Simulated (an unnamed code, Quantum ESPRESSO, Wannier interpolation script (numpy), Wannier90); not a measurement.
# 2H RuBr2 monolayer: Hall conductivities by two programs, part 2 of 3

The same cell of 2H RuBr2 monolayer goes through two programs. Which numbers are robust?

unnamed code, and Quantum ESPRESSO with Wannier90; PBE with U = 1 eV on Ru, plane waves, spinors with spin–orbit coupling; Wannier interpolation.

So far. Step 4 (Self-consistent run, the unnamed code): The run ends ferromagnetic, in the typed pattern. Step 5 (Topological invariants): All planes carry Chern number 0, so the filled bands give no quantised Hall current.

**7. Interpolation on dense meshes**

Level of this step: Wannier interpolation of PBE+U plane-wave DFT on spinors with spin-orbit coupling, norm-conserving fully relativistic potentials; rigid bands, intrinsic parts; majority spin along the axis (Wannier interpolation script (numpy)).

Now the model is summed over the zone. Several meshes show the convergence; the finer ones use the symmetry of the state to skip equivalent points.

A script picks the subspace from the projections, lowers the spread by a short descent, and takes spin and orbital operators from the orthonormalised projections. Pairs of states closer than 0.02 eV are damped in the spin and orbital sums (the key broadening serves the optics alone). Meshes are rounded to multiples of the Wannier mesh, and the results are averaged over the point group, which imposes its zeros and equalities. The tops of the windows are set anew from the energies on the Wannier mesh. The cell holds 16.4 Å along the normal, vacuum included. Logs give S/cm of that cell; tables and results give the sheet's conductance, and components with a current or field along the normal have no meaning. The axis is that of the majority spin, which the programs print as a positive magnetization.

Input file berry.in:

```
seed = w
model = projections
fermi_energy = -0.49542
temperature = 100
threads = 4
moments = 0.000 0.000 2.592  0.000 0.000 0.276  -0.000 0.000 0.276
meshes = 52 52 1  108 108 1  164 164 1
reduce_mesh = true
outer_window = -16.31 9.78
frozen_window = -16.31 2.48
subspace_iterations = 15
spread_steps = 150
start = atomic
broadening = 0.1
plane = -0.5 -0.5 -0.0  1 0 0  0 1 0
plane_points = 61
tight_binding_limit = true
bands_file = bands.tsv
path = 0 0 0  0.5 0 0  0.33333333 0.33333333 0  0 0 0
check_window = 1.66
```

Run with:

```console
python berry.py berry.in
```

The program printed:

```text
Wannier interpolation of Berry-phase quantities

 bands 55, functions 28, k-points 16 (4 4 1), neighbours 8
 states in the outer window: 46 to 46; frozen: 26 to 27
 subspace: Omega_I = 30.4366 A^2 after 15 iterations; least singular value of the projections 4.25e-01; spread descent 150 steps; share on the trial orbitals 0.9920
 total spread 35.9248 A^2
   n      centre (A)                     spread (A^2)
   1    0.0000    0.0158    8.2250     3.0033
   2    0.0000    0.0606    8.2250     2.2947
   3    0.0000   -0.0003    8.2250     1.0234
   4    0.0000    0.0003    8.2250     1.2294
   5    0.0000    0.0034    8.2250     0.9208
   6    0.0000   -0.0008    8.2250     1.0951
[...]
sums are averaged over 12 operations of the point group (6 with time reversal)

 bands on the path within 1.66 eV of the Fermi level: miss against the run's own, r.m.s. 19.4 meV, largest 61 meV (673 levels)
 model ready after 1 s

 anomalous Hall conductivity at the Fermi level (S/cm)
   mesh            T = 0: yz          zx          xy    |  T: yz          zx          xy       seconds   points summed
   52   52    1          0.0         0.0       -17.7  |         0.0         0.0       -16.6       0.8      2704
  108  108    1          0.0         0.0       -20.8  |         0.0         0.0       -14.5       0.7      2176
  164  164    1          0.0         0.0       -15.5  |         0.0         0.0       -14.8       1.5      4816
 mesh 52 52 1: spin Hall z:xy x:yz y:zx      -5.6       0.3      -3.5; orbital     208.3     -23.0      99.7; Nernst   0.000   0.000  -0.202
 mesh 108 108 1: spin Hall z:xy x:yz y:zx      -4.6       0.4      -3.5; orbital     208.3     -23.0      99.8; Nernst   0.000   0.000  -0.228
 mesh 164 164 1: spin Hall z:xy x:yz y:zx      -4.8       0.4      -3.5; orbital     208.0     -23.0      99.8; Nernst   0.000   0.000  -0.224
 without the off-diagonal position elements, mesh 108 108 1, at T:         0.0         0.0       -14.2
 largest part removed by the averaging on the shifted mesh 52 52 1 (noise of model and mesh): ahc 0, shc 0, ohc 1

 at the Fermi level, T = 100 K: states below 21.999, density of states 0.035 /eV a cell
 anomalous Nernst conductivity yz zx xy (A/(m K)):     0.000     0.000    -0.224
 plasma energies xx yy zz (eV):    0.150    0.150    0.000
 spin moment of the model (muB):    0.000    0.000    3.948
 orbital moment about the atoms (muB):   0.0000   0.0000   0.2381
 spin Hall conductivity ((hbar/e) S/cm); rows current, columns field
   x         0.0        0.0        0.0
             0.0        0.0        0.4
             0.0        3.5        0.0
   y         0.0        0.0       -0.4
             0.0        0.0        0.0
            -3.5        0.0        0.0
   z         0.0       -4.8        0.0
             4.8        0.0        0.0
             0.0        0.0        0.0
 orbital (atom-centred) Hall conductivity ((hbar/e) S/cm); rows current, columns field
   x         0.0        0.0        0.0
             0.0        0.0      -23.0
             0.0      -99.8        0.0
   y         0.0        0.0       23.0
             0.0        0.0        0.0
            99.8        0.0        0.0
   z         0.0      208.0        0.0
          -208.0        0.0        0.0
             0.0        0.0        0.0
[...]
curvature map on 61 x 61 points: largest |Omega| x y z (A^2)        0.0        0.0      166.7

 done after 6 s
```

Run time: 6.1 s. Hardware: 4 threads of Intel Xeon 6975P-C (Granite Rapids), shared host; peak memory 0.12 GiB.

The model follows the run's bands within 1.66 eV of the Fermi energy to 19 meV r.m.s. and 61 meV at worst, inside the 50 and 400 meV that were set as limits.

On the meshes from coarse to fine the Hall conductance at 100 K reads -0.071, -0.061 and -0.063 e²/h. The value is small, and the last step changes it by about 0.001.

On the meshes from coarse to fine the spin Hall component z:xy at 100 K reads -0.024, -0.020 and -0.020 (hbar/e) e²/h. The value is small, and the last step changes it by about 8.5e-4.

T = 100 K, mesh [164, 164, 1]. Anomalous Hall conductivity, xy against shift of the Fermi energy, zero at the neutral filling:

shift of the Fermi energy (eV), anomalous Hall conductivity, xy (e²/h) and a bar from the least value:
```
    -1.50      -0.33 ######################
    -1.40      -0.44 #####################
    -1.30      -0.85 #################
    -1.20      -0.32 ######################
    -1.10      -0.38 #####################
    -1.00      -1.05 ################
    -0.90      -2.28 ######
    -0.80      -3.11 
    -0.65      -2.10 ########
    -0.55      -1.97 #########
    -0.45      -1.21 ###############
    -0.35      -1.32 ##############
    -0.25      -1.11 ###############
    -0.15      -0.42 #####################
    -0.05      -0.24 ######################
     0.00      -0.06 ########################
     0.05       0.01 ########################
     0.15      -0.04 ########################
     0.25      -0.17 #######################
     0.35      -0.14 #######################
     0.45      -0.10 #######################
     0.55      -0.02 ########################
     0.65       0.19 ##########################
     0.80       0.22 ##########################
     0.90       0.05 ########################
     1.00       0.09 #########################
     1.10       0.42 ###########################
     1.20       0.75 ##############################
     1.30       0.77 ##############################
     1.40       0.49 ############################
     1.50       0.39 ###########################
```

T = 100 K, mesh [164, 164, 1]. Table of spin Hall conductivity, z:xy by shift of the Fermi energy, zero at the neutral filling:

shift of the Fermi energy (eV), spin Hall conductivity, z:xy ((hbar/e) e²/h) and a bar from the least value:
```
    -1.50       0.15 #############
    -1.40       0.20 ##############
    -1.30       0.31 ###############
    -1.20       0.07 ###########
    -1.10       0.14 #############
    -1.00       0.44 #################
    -0.90       0.94 ##########################
    -0.80       1.21 ##############################
    -0.65       0.61 ####################
    -0.55       0.47 ##################
    -0.45       0.26 ###############
    -0.35      -0.63 
    -0.25      -0.60 #
    -0.15      -0.19 #######
    -0.05      -0.11 #########
     0.00      -0.02 ##########
     0.05       0.02 ###########
     0.15      -0.01 ##########
     0.25      -0.08 #########
     0.35      -0.07 #########
     0.45      -0.05 #########
     0.55      -0.01 ##########
     0.65       0.08 ############
     0.80       0.06 ###########
     0.90      -0.01 ##########
     1.00       0.01 ##########
     1.10       0.17 #############
     1.20       0.34 ################
     1.30       0.35 ################
     1.40       0.23 ##############
     1.50       0.18 #############
```

**8. SCF on spinors, Quantum ESPRESSO**

The second program starts from the same cell and the same pattern of moments (typed as fractions of the valence charge, somewhat larger).

Starting order: parallel moments, majority spin along (0.00, 0.00, 1.00).

Input file scf.in:

```
&control
  calculation = 'scf', prefix = 'w', outdir = './tmp', pseudo_dir = './pseudo'
/
&system
  ibrav = 0, nat = 3, ntyp = 2
  ecutwfc = 85
  occupations = 'smearing', smearing = 'fd', degauss = 0.003675
  nbnd = 39
  noncolin = .true., lspinorb = .true.
  starting_magnetization(1) = 0.188, angle1(1) = 0.0000, angle2(1) = 0.0000
/
&electrons
  conv_thr = 1e-09, mixing_beta = 0.4, mixing_mode = 'TF', electron_maxstep = 100
/
CELL_PARAMETERS angstrom
 3.66467080 0.00000000 0.00000000
 -1.83233540 3.17369801 0.00000000
 0.00000000 0.00000000 16.45000000
ATOMIC_SPECIES
 Ru 1.0 Ru.upf
 Br 1.0 Br.upf
ATOMIC_POSITIONS crystal
 Ru 0.00000000 -0.00000000 0.50000000
 Br 0.33333333 0.66666667 0.60552017
 Br 0.33333333 0.66666667 0.39447983
K_POINTS automatic
 7 7 1 0 0 0
HUBBARD ortho-atomic
 U Ru-4d 1.0
```

Run with:

```console
OMP_NUM_THREADS=1 mpirun -n 4 pw.x -nk 4 -in scf.in > scf.out
```

The program printed:

```text
[excerpt: banner, timings and solver notes left out]
Program PWSCF v.7.5 starts
     bravais-lattice index     =            0
     lattice parameter (alat)  =       6.9252  a.u.
     unit-cell volume          =    1291.1095 (a.u.)^3
     number of atoms/cell      =            3
     number of atomic types    =            2
     number of electrons       =        30.00
     number of Kohn-Sham states=           39
[...]
Note: The following floating-point exceptions are signalling: IEEE_UNDERFLOW_FLAG IEEE_DENORMAL
Note: The following floating-point exceptions are signalling: IEEE_UNDERFLOW_FLAG IEEE_DENORMAL
Note: The following floating-point exceptions are signalling: IEEE_UNDERFLOW_FLAG IEEE_DENORMAL
Note: The following floating-point exceptions are signalling: IEEE_UNDERFLOW_FLAG IEEE_DENORMAL
Note: The following floating-point exceptions are signalling: IEEE_UNDERFLOW_FLAG IEEE_DENORMAL
[key lines of the parts left out:]
total magnetization       =     0.00     0.00     3.95 Bohr mag/cell
!    total energy              =    -264.99077146 Ry
the Fermi energy is    -0.4060 ev
convergence has been achieved in  22 iterations
```

Read from the output:

```yaml
fermi_energy: -0.406 eV
magnetization: 0, 0, 3.95 μB
absolute_magnetization: 3.97 μB
```

The run ends ferromagnetic, in the typed pattern.

**9. Non-self-consistent run**

This interface needs every point of a uniform mesh, without symmetry, and many empty states for the outer window.

Input file nscf.in:

```
&control
  calculation = 'nscf', prefix = 'w', outdir = './tmp', pseudo_dir = './pseudo', verbosity = 'low'
/
&system
  ibrav = 0, nat = 3, ntyp = 2
  ecutwfc = 85
  occupations = 'smearing', smearing = 'fd', degauss = 0.003675
  nbnd = 102
  noncolin = .true., lspinorb = .true.
  starting_magnetization(1) = 0.188, angle1(1) = 0.0000, angle2(1) = 0.0000
  nosym = .true., noinv = .true.
/
&electrons
  conv_thr = 1e-09, mixing_beta = 0.4, mixing_mode = 'TF', electron_maxstep = 100, diago_full_acc = .true.
/
CELL_PARAMETERS angstrom
 3.66467080 0.00000000 0.00000000
 -1.83233540 3.17369801 0.00000000
 0.00000000 0.00000000 16.45000000
ATOMIC_SPECIES
 Ru 1.0 Ru.upf
 Br 1.0 Br.upf
ATOMIC_POSITIONS crystal
 Ru 0.00000000 -0.00000000 0.50000000
 Br 0.33333333 0.66666667 0.60552017
 Br 0.33333333 0.66666667 0.39447983
K_POINTS crystal
16
 0.0000000000 0.0000000000 0.0000000000 0.06250000
 0.0000000000 0.2500000000 0.0000000000 0.06250000
 0.0000000000 0.5000000000 0.0000000000 0.06250000
 ... (the rest of the uniform mesh)
HUBBARD ortho-atomic
 U Ru-4d 1.0
```

Run with:

```console
OMP_NUM_THREADS=1 mpirun -n 4 pw.x -nk 4 -in nscf.in > nscf.out
```

The program printed:

```text
[excerpt: banner, timings and solver notes left out]
[banner, memory and clock lines left out]
     bravais-lattice index     =            0
     lattice parameter (alat)  =       6.9252  a.u.
     unit-cell volume          =    1291.1095 (a.u.)^3
     number of atoms/cell      =            3
     number of atomic types    =            2
     number of electrons       =        30.00
     number of Kohn-Sham states=          102
     kinetic-energy cutoff     =      85.0000  Ry
     charge density cutoff     =     340.0000  Ry
[...]
Note: The following floating-point exceptions are signalling: IEEE_UNDERFLOW_FLAG IEEE_DENORMAL
Note: The following floating-point exceptions are signalling: IEEE_UNDERFLOW_FLAG IEEE_DENORMAL
Note: The following floating-point exceptions are signalling: IEEE_UNDERFLOW_FLAG IEEE_DENORMAL
Note: The following floating-point exceptions are signalling: IEEE_UNDERFLOW_FLAG IEEE_DENORMAL
Note: The following floating-point exceptions are signalling: IEEE_UNDERFLOW_FLAG IEEE_DENORMAL
Note: The following floating-point exceptions are signalling: IEEE_UNDERFLOW_FLAG IEEE_DENORMAL
[key lines of the parts left out:]
the Fermi energy is    -0.3477 ev
```

**10. Overlaps, projections and spin matrices**

Overlaps between neighbouring points give spreads and the position operator; the spin matrices serve the spin current.

Input file pw2wan.in:

```
&inputpp
  outdir = './tmp', prefix = 'w', seedname = 'w'
  write_mmn = .true., write_amn = .true., write_spn = .true., spn_formatted = .true.
/
```

Run with:

```console
OMP_NUM_THREADS=1 mpirun -n 4 pw2wannier90.x -in pw2wan.in > pw2wannier90.out
```

The program printed:

```text
[excerpt: banner, timings and solver notes left out]
[banner, memory and clock lines left out]
     Reading nscf_save data
     ./tmp/w.save/
     IMPORTANT: XC functional enforced from input :
     Exchange-correlation= PBE
                           (   1   4   3   4   0   0   0)
     Any further DFT definition will be discarded
     Please, verify this is what you really want
     Reading collected, re-writing distributed wavefunctions
      Spin CASE ( non-collinear )
  Wannier mode is: standalone
  -----------------
  *** Reading nnkp
  -----------------
[...]
0.000000    0.000000    2.244404  2  1  1    1.000000
[... cut ...]
  *** Compute  A projections
  Number of local k points =       16
  AMN calculated
  ---------------
  *** Compute  M
  ---------------
  Number of local k points =       16
  MMN calculated
  ------------------
  *** Compute  Spin
  ------------------
  Number of local k points =       16
  SPIN calculated
  *** Orbital terms are not computed
  *** SHC terms are not computed
  ----------------
  *** Write bands
  ----------------
  *** Plot info is not printed
  *** Parity info is not printed
  ------------
  *** Stop pp
  ------------
     Internal routines:
     Internal routines:
```

**11. Wannier90**

The subspace is chosen for smoothness across the zone with the frozen states kept; with no localisation steps the functions are the projections of the trial orbitals on that subspace.

Input file w.win:

```
num_wann = 28
num_bands = 94
exclude_bands = 1-8
dis_win_max = 18.71
dis_froz_max = 2.48
dis_num_iter = 40
dis_conv_tol = 1e-7
dis_mix_ratio = 0.8
num_iter = 0
conv_tol = 1e-6
conv_window = 4
num_print_cycles = 50
guiding_centres = true
spinors = true
spn_formatted = true
write_u_matrices = true
begin projections
f=0.000000,-0.000000,0.500000:s;d
f=0.333333,0.666667,0.605520:s;p
f=0.333333,0.666667,0.394480:s;p
end projections
begin unit_cell_cart
ang
 3.66467080 0.00000000 0.00000000
 -1.83233540 3.17369801 0.00000000
 0.00000000 0.00000000 16.45000000
end unit_cell_cart
begin atoms_frac
Ru 0.00000000 -0.00000000 0.50000000
Br 0.33333333 0.66666667 0.60552017
Br 0.33333333 0.66666667 0.39447983
end atoms_frac
mp_grid = 4 4 1
begin kpoints
 0.0000000000 0.0000000000 0.0000000000
 0.0000000000 0.2500000000 0.0000000000
 0.0000000000 0.5000000000 0.0000000000
 ... (the rest of the uniform mesh)
end kpoints
```

Run with:

```console
OMP_NUM_THREADS=1 mpirun -n 4 wannier90.x w > wannier90.out
```

The program printed:

```text
[excerpt: banners, tables of k-points and intermediate centres left out]
                                    SYSTEM
                                    ------
                              Lattice Vectors (Ang)
                    a_1     3.664671   0.000000   0.000000
                    a_2    -1.832335   3.173698   0.000000
                    a_3     0.000000   0.000000  16.450000
                   Unit Cell Volume:     191.32269  (Ang^3)
                        Reciprocal-Space Vectors (Ang^-1)
                    b_1     1.714529   0.989884  -0.000000
[...]
 All done: wannier90 exiting
```

Wannier90's subspace iteration was stopped at its cap, which is common practice; the check of the interpolation is the first test of the model.

Numbers from this step:

* gauge-invariant spread: 29.06 Å²
* diagonal spread: 0.02381 Å²
* off-diagonal spread: 8.469 Å²
* total spread: 37.55 Å²

Interpolated by postw90 (geninterp) along a path through the zone, the model misses the run's bands near the Fermi energy by 15 meV r.m.s. (56 meV at most).

(Part 2 of 3 ends here.)

[Logs and program files are shortened in this print: banners, set-up blocks, solver, clock and traceback lines can be left out without a mark of their own.]

[Logs are printed without paths, hosts, clocks, repeated set-up lines and the standing remarks that a program may print on its own settings, such as how far it seeks lower states.]

[Hosts, paths, dates, database ids (printed as entryN), source tags and the programs' standing remarks are cut or masked in the printed files.]

[Where a cell is said to come from a database of computed structures, the database is the Materials Project.]

[Lattice constants of own cells that a recipe calls measured were typed without a cited source.]
